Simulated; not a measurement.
The Eliashberg function α²F against phonon energy computed for ScAlSi in the AlB2 type, space group P-6m2.

Computed with an electronic-structure code: DFT PBE, scalar-relativistic, plane waves, PAW; PAW set soft_1. Run with cutoff 420 eV, 4×4×4 k-mesh, Methfessel-Paxton occupations, smearing width 0.2 eV, 8×8×8 scattering mesh, electron occupations off, 2×2×2 q-mesh, PAW set soft 1. The program's warnings: phonon interpolation lacks quadrupole term. The resistivity is not converged: the component that moves most changes by 90 % between the two finest meshes at 300 K. The structure is a hand-built model.

The structure was built from a prototype and need not be the compound's stable phase.

The Eliashberg function α²F has structure finer than the step of the table below, so its rows give means over 2 meV, whole bins alone (the curve runs from 0.233 to 59.5 meV). Peaks (meV: height): α²F 11.9: 0.0972, 22.6: 0.164, 27.7: 0.143, 58.1: 0.25; Sc 11.9: 0.0569, 18.0: 0.0401, 22.6: 0.0725, 28.2: 0.0814; Al 11.9: 0.0302, 22.6: 0.0391, 27.7: 0.0378, 58.1: 0.133; Si 18.4: 0.031, 22.6: 0.052, 28.2: 0.0283, 58.1: 0.117.

Eliashberg function α²F against phonon energy; means over each step:

```
phonon energy (meV)      α²F       Sc       Al       Si
                  2   7.9e-5   3.3e-5   1.1e-5   1.1e-5
                  4  0.00121   5.7e-4   3.3e-4   3.0e-4
                  6   0.0166  0.00901  0.00655  0.00102
                  8   0.0320   0.0175   0.0117  0.00276
                 10   0.0559   0.0318   0.0173  0.00686
                 12   0.0791   0.0448   0.0255  0.00879
                 14   0.0407   0.0176   0.0130   0.0100
                 16   0.0581   0.0279   0.0127   0.0175
                 18   0.0701   0.0331  0.00996   0.0271
                 20   0.0519   0.0245  0.00742   0.0200
                 22   0.0873   0.0381   0.0204   0.0288
                 24   0.0665   0.0325   0.0157   0.0183
                 26   0.0678   0.0388   0.0169   0.0121
                 28    0.106   0.0592   0.0265   0.0203
                 30   0.0419   0.0232  0.00941  0.00929
                 32   0.0422   0.0179   0.0116   0.0127
                 34   0.0148  0.00359  0.00502  0.00616
                 36   0.0109  0.00132  0.00415  0.00545
                 38   0.0126   5.8e-4  0.00497  0.00708
                 40   0.0214   4.0e-4  0.00821   0.0129
                 42  0.00956   1.1e-4  0.00318  0.00624
                 44   8.8e-4        0   2.5e-4   6.2e-4
                 46        0        0        0        0
                 48  0.00340   3.0e-5  0.00236  0.00101
                 50  0.00797   9.5e-5  0.00505  0.00283
                 52   0.0179   1.8e-4   0.0104  0.00727
                 54   0.0198   1.1e-4   0.0110  0.00864
                 56   0.0415   1.0e-4   0.0224   0.0190
                 58    0.132   3.7e-4   0.0700   0.0614
```

Q: Read off the main features.

λ = 2∫α²F(ω)/ω dω weights soft modes most: the lower half of the spectrum holds 66 % of the area but 84 % of λ. Twice the integral of α²F/ω over this curve gives λ = 0.22, half of it from below 18.0 meV. Distinct peaks of the Eliashberg function α²F (α²F) stand at 11.9, 18.0, 22.6, 27.7 and 58.1 meV; the one at 58.1 meV is strongest.

Cost of the run (DFPT phonons and electron-phonon coupling, PBE, ScAlSi, 3 atoms, k-mesh 4×4×4, cutoff 420 eV, q-mesh 2×2×2, dense mesh 8×8×8): 32 s of wall time on 4 threads of Arm Neoverse V1, shared host.

[Logs are printed without paths, hosts, clocks, repeated set-up lines and the standing remarks that a program may print on its own settings, such as how far it seeks lower states.]

[Hosts, paths, dates, database ids (printed as entryN), source tags and the programs' standing remarks are cut or masked in the printed files.]
